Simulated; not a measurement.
# Band gap of PtSeS (1T monolayer) from density functionals to GW

What gap does each level of theory give for PtSeS (1T monolayer), and in what time?

Program: an electronic-structure code. Level of theory: density functionals, hybrids and G0W0, plane waves, PAW. Results are calculated unless marked as measured.

Report form: the programs' logs are mostly left out.

**1. The starting structure**

The cell holds 3 atoms: 1 Pt, 1 S and 1 Se. Its edges and angles: a = 3.593 Å, b = 3.593 Å, c = 28.200 Å, α = 90.0°, β = 90.0°, γ = 120.0°. Vacuum lies along c.

The structure was relaxed with LDA. The runs that relaxed it are not among those shown. Spin-orbit coupling is left out unless a step names it. The Coulomb interaction is cut off across the vacuum.

The logs state that the PAW files were generated under PBE.

**2. LDA on the 6×6×1 mesh**

Levels along a band path and on the mesh show where this functional puts the band edges.

This step: DFT, LDA, plane waves, PAW; PAW set soft_1.

The input, input.yaml:

```yaml
crystal:
  lattice:
    - [3.5927882683, 0.0, 0.0]
    - [-1.7963941341, 3.1114459108, 0.0]
    - [0.0, 0.0, 28.2]
  atoms:
    - { symbol: Pt, position: [0.0, 0.0, 0.5023654273] }
    - { symbol: S, position: [0.3333333333, 0.6666666667, 0.5443988322] }
    - { symbol: Se, position: [0.6666666667, 0.3333333333, 0.4556011678] }
  periodic: [true, true, false]
kpoints:
  mp_grid: { grid: [6, 6, 1] }
  band_path:
    path:
      - [0, 0, 0]
      - [0.5, 0, 0]
      - [0.3333333333333, 0.3333333333333, 0]
      - [0, 0, 0]
    npoints: 10
hamiltonian:
  xc: lda
  pseudopotentials: { kind: paw, paw: { folder: soft_1 }, xc_functional: pbe }
scf:
  occupations: { method: fermi_dirac, width: 0.02 }
  n_extra_bands: 5
output:
  eigenvalues: true
  write_density: true
  write_potential: true
  elf: true
  volumetric_format: npy
```

Command:

```sh
$ dft run input.yaml --threads 4 --pin off --max-ram 17510MiB --backend cpu --events-out ev --progress --plain --runs-dir out
```

Elapsed: 4.8 s, on 4 threads of Arm Neoverse V2, shared host; peak memory 0.56 GiB.

Numbers from this step:

| Quantity | Value |
| --- | --- |
| filled bands | 20 |
| gap | 1.503 eV |
| valence top at | k = (0.133, 0.133, 0.000) |
| conduction bottom at | k = (0.250, 0.000, 0.000) |
| least direct gap | 1.631 eV |
| cell height | 28.20 Å |
| thickness between outer atoms | 2.504 Å |
| ionisation potential (top face) | 6.514 eV |
| electron affinity (top face) | 5.011 eV |

Over mesh and path the gap is 1.503 eV, from k = (0.133, 0.133, 0.000) to k = (0.250, 0.000, 0.000). The least direct gap found is 1.631 eV, at k = (0.200, 0.000, 0.000). On the 6×6×1 mesh alone the same run gives 1.684 eV, so that mesh misses an edge of LDA: 1.684 − 1.503 = +0.181 eV. The program's warnings for this run: xc potential rough in thin density.

**3. LDA+SOC on the 6×6×1 mesh**

This run has two-component orbitals with spin-orbit coupling.

This step: DFT, LDA with spin-orbit coupling, plane waves, PAW; PAW set soft_1.

The input, input.yaml:

```yaml
crystal:
  lattice:
    - [3.5927882683, 0.0, 0.0]
    - [-1.7963941341, 3.1114459108, 0.0]
    - [0.0, 0.0, 28.2]
  atoms:
    - { symbol: Pt, position: [0.0, 0.0, 0.5023654273] }
    - { symbol: S, position: [0.3333333333, 0.6666666667, 0.5443988322] }
    - { symbol: Se, position: [0.6666666667, 0.3333333333, 0.4556011678] }
  periodic: [true, true, false]
kpoints:
  mp_grid: { grid: [6, 6, 1] }
  band_path:
    path:
      - [0.0, 0.0, 0.0]
      - [0.5, 0.0, 0.0]
      - [0.3333333333, 0.3333333333, 0.0]
      - [0.1333333333, 0.1333333333, 0.0]
      - [0.25, 0.0, 0.0]
      - [0.2, 0.0, 0.0]
    npoints: 1
hamiltonian:
  xc: lda
  pseudopotentials: { kind: paw_fr, paw: { folder: soft_1 }, xc_functional: pbe }
scf:
  occupations: { method: fixed }
  n_extra_bands: 10
magnetization:
  noncollinear: true
  spin_orbit: true
output:
  eigenvalues: true
```

It took 16 s on 4 threads; peak memory 1.4 GiB; 60 s of CPU time.

Numbers from this step:

| Property | Result |
| --- | --- |
| gap | 1.352 eV |
| valence top at | k = (0.133, 0.133, 0.000) |
| conduction bottom at | k = (0.250, 0.000, 0.000) |
| least direct gap | 1.499 eV |
| cell height | 28.20 Å |
| thickness between outer atoms | 2.504 Å |
| ionisation potential (top face) | 6.370 eV |
| electron affinity (top face) | 5.017 eV |

Over mesh and listed points the gap is 1.352 eV, from k = (0.133, 0.133, 0.000) to k = (0.250, 0.000, 0.000). The least direct gap found is 1.499 eV, at k = (0.200, 0.000, 0.000). On the 6×6×1 mesh alone the same run gives 1.563 eV, so that mesh misses an edge of LDA+SOC: 1.563 − 1.352 = +0.211 eV. LDA+SOC against LDA: 1.352 − 1.503 = −0.151 eV, with the same mesh, set of files (read in its fully relativistic form for the spin-orbit run) and cutoff, and both edges at the same k points. The spin-orbit run sees mesh and listed points alone, so its gap is an upper bound: the coupling can move an edge off these points, the more so as this crystal has no centre of inversion, and the change over the zone, its sign included where it is small, is not known.

**4. HSE06 on the 6×6×1 mesh**

HSE06 mixes in a quarter of exact exchange at short range.

This step: DFT, HSE06, plane waves, PAW; PAW set soft_1.

input.yaml: that of step 3 with these lines changed.

```diff
@@ -22,10 +22,7 @@
 hamiltonian:
-  xc: lda
-  pseudopotentials: { kind: paw_fr, paw: { folder: soft_1 }, xc_functional: pbe }
+  xc: hse06
+  pseudopotentials: { kind: paw, paw: { folder: soft_1 } }
 scf:
   occupations: { method: fixed }
-  n_extra_bands: 10
-magnetization:
-  noncollinear: true
-  spin_orbit: true
+  n_extra_bands: 5
 output:
```

Run time: 88 s. Hardware: 4 threads; peak memory 4.3 GiB.

Numbers from this step:

```
gap                             : 2.346 eV
valence top at                  : k = (0.133, 0.133, 0.000)
conduction bottom at            : k = (0.250, 0.000, 0.000)
least direct gap                : 2.485 eV
ionisation potential (top face) : 6.949 eV
electron affinity (top face)    : 4.603 eV
exact-exchange fraction         : 0.25
```

Over mesh and listed points the gap is 2.346 eV, from k = (0.133, 0.133, 0.000) to k = (0.250, 0.000, 0.000). The least direct gap found is 2.485 eV, at k = (0.200, 0.000, 0.000). On the 6×6×1 mesh alone the same run gives 2.571 eV, so that mesh misses an edge of HSE06: 2.571 − 2.346 = +0.225 eV. HSE06 against LDA: 2.346 − 1.503 = +0.843 eV, with the same mesh, files and cutoff, and both edges at the same k points.

**5. G0W0@LDA, 6×6×1 mesh, 375 empty bands, screening to 65 eV, PAW set soft_1 files**

G0W0 replaces the xc potential by a self-energy built once from the orbitals of the start. Levels are corrected in the window of bands that the input names, at points of the mesh.

This step: G0W0 on LDA, plane waves, PAW; PAW set soft_1.

The input, input.yaml:

```yaml
crystal:
  lattice:
    - [3.5927882683, 0.0, 0.0]
    - [-1.7963941341, 3.1114459108, 0.0]
    - [0.0, 0.0, 28.2]
  atoms:
    - { symbol: Pt, position: [0.0, 0.0, 0.5023654273] }
    - { symbol: S, position: [0.3333333333, 0.6666666667, 0.5443988322] }
    - { symbol: Se, position: [0.6666666667, 0.3333333333, 0.4556011678] }
  periodic: [true, true, false]
kpoints:
  mp_grid: { grid: [6, 6, 1] }
hamiltonian:
  xc: lda
  pseudopotentials: { kind: paw, paw: { folder: soft_1 }, xc_functional: pbe }
scf:
  occupations: { method: fixed }
  convergence: { dr2_threshold: 1.0e-10 }
gw:
  n_empty_bands: 375
  ecut_chi: 65.0
  qp_bands: [v2, c2]
  qp_kpoints: band_edges
  screening: { model: contour_deformation }
```

Elapsed: 2.9 min, on 4 threads; peak memory 3.5 GiB; 11 min of CPU time.

Numbers from this step:

```
bands summed                                    : 395
plane waves in the screening matrix             : 391
G0W0 gap over the corrected points              : 2.644 eV
k of the valence top                            : 0.1667, 0.1667, 0
k of the conduction bottom                      : 0.3333, 0.3333, 0
starting gap on the mesh                        : 1.684 eV
Z at the valence top                            : 0.7090
Z at the conduction bottom                      : 0.7182
least direct G0W0 gap over the corrected points : 2.792 eV
```

Over 6 of 7 irreducible mesh points the G0W0 gap is 2.644 eV, from k = (0.167, 0.167, 0.000) to k = (0.333, 0.333, 0.000). The LDA gap of this run on the mesh is 1.684 eV. The two states that bound the G0W0 gap lie that far apart at the start, so the correction of the gap is 2.644 − 1.684 = +0.960 eV.

**6. Gap and time by level**

Each gap is the least one over the points named; times are wall times on shared hosts, not benchmarks. A G0W0 time includes the run's own self-consistent start. Runs with listed points see these and the mesh alone, so an edge that moves elsewhere is missed. Rows marked * are further runs, not shown as steps, whose inputs differ from the G0W0 step on the same start in the columns given; solver thresholds can differ too.

| level | mesh | files, cutoff | bands summed, screening | points | gap (eV) | valence top | conduction bottom | least direct gap (eV) | time |
| --- | --- | --- | --- | --- | --- | --- | --- | --- | --- |
| LDA | 6×6×1 | soft_1 PAW, 420 eV | - | mesh and path | 1.503 | (0.133, 0.133, 0.000) | (0.250, 0.000, 0.000) | 1.631 | 4.8 s |
| LDA+SOC | 6×6×1 | soft_1 PAW, 420 eV | - | mesh and listed points | 1.352 | (0.133, 0.133, 0.000) | (0.250, 0.000, 0.000) | 1.499 | 16 s |
| HSE06 | 6×6×1 | soft_1 PAW, 420 eV | - | mesh and listed points | 2.346 | (0.133, 0.133, 0.000) | (0.250, 0.000, 0.000) | 2.485 | 88 s |
| G0W0@LDA* | 6×6×1 | soft_1 PAW, 420 eV | 174, 36 eV | 6 of 7 irreducible mesh points | 2.600 | (0.167, 0.167, 0.000) | (0.333, 0.333, 0.000) | 2.759 | 38 s |
| G0W0@LDA | 6×6×1 | soft_1 PAW, 420 eV | 395, 65 eV | 6 of 7 irreducible mesh points | 2.644 | (0.167, 0.167, 0.000) | (0.333, 0.333, 0.000) | 2.792 | 2.9 min |

**7. What came out**

| Item | Value |
| --- | --- |
| LDA, over mesh and path | 1.503 eV |
| LDA+SOC, over mesh and listed points | 1.352 eV |
| HSE06, over mesh and listed points | 2.346 eV |
| G0W0@LDA (395 bands, 6×6×1), over 6 of 7 irreducible mesh points | 2.644 eV |
| known limits | finite bands, screening cutoff and k mesh; no spin-orbit coupling in G0W0; no spin polarisation; screening cutoff under 40 eV in some runs |

**Reading.** The rows run from 1.352 eV (LDA+SOC) to 2.644 eV (G0W0@LDA (395 bands, 6×6×1)). They differ in bands and screening cutoff of G0W0 and the points over which the gap was sought as well as in level, so only pairs that share these are like for like. LDA+SOC against LDA: 1.352 − 1.503 = −0.151 eV, with the same mesh, set of files (read in its fully relativistic form for the spin-orbit run) and cutoff, and both edges at the same k points. The spin-orbit run sees mesh and listed points alone, so its gap is an upper bound: the coupling can move an edge off these points, the more so as this crystal has no centre of inversion, and the change over the zone, its sign included where it is small, is not known. HSE06 against LDA: 2.346 − 1.503 = +0.843 eV, with the same mesh, files and cutoff, and both edges at the same k points. G0W0@LDA (395 bands, 6×6×1) moves the gap of its own start on the mesh by 2.644 − 1.684 = +0.960 eV, between the same two levels. Over mesh and path, LDA puts the valence top at k = (0.133, 0.133, 0.000) and conduction bottom at k = (0.250, 0.000, 0.000), where no G0W0 correction was computed. The G0W0 gap over the whole zone is therefore not known from this run; at its settings it can only be equal to or under the 2.644 eV found, and no correction is carried over from another point. For the start itself the gap is 1.503 eV over mesh and path and 1.684 eV on the mesh of the G0W0 run. What spin-orbit coupling does to the G0W0 levels was not computed, so no sum with the G0W0 gap is formed. For G0W0@LDA: from 174 bands and 36 eV to 395 bands and 65 eV the gap moves by 2.644 − 2.600 = +0.044 eV; bands and screening cutoff rise together, so their parts are not told apart. Two runs can't test a law of convergence, so the limit is not known. The G0W0 runs are scalar-relativistic. The runs have no spin polarisation, and the cell holds Pt; whether a magnetic state lies lower is not shown here. Where d states form a band edge, one-shot GW is known to depend on its start; the orbital character of the edges was not analysed here. No pair of G0W0 runs that differ in the mesh alone is shown (6×6×1 is a supercell whose nearest images lie 22 Å apart), so the error from the mesh is not known here. G0W0 is shown with one set of atomic data (soft_1 PAW), so the error from the files is not known here. A screening cutoff under 40 eV is crude: G0W0@LDA with 174 bands at 36 eV.

[Paths, hosts, dates, memory and timing lines, banners, echoed tables and standing remarks are left out of the program output.]

[Logs are printed without paths, hosts, clocks, repeated set-up lines and the standing remarks that a program may print on its own settings, such as how far it seeks lower states.]

[Runs of the session that timed out or met a known fault of the program may be left out.]

[Cells called generated may have been cut or substituted from an entry of the Crystallography Open Database or the Materials Project.]

[Hosts, paths, dates, database ids (printed as entryN), source tags and the programs' standing remarks are cut or masked in the printed files.]
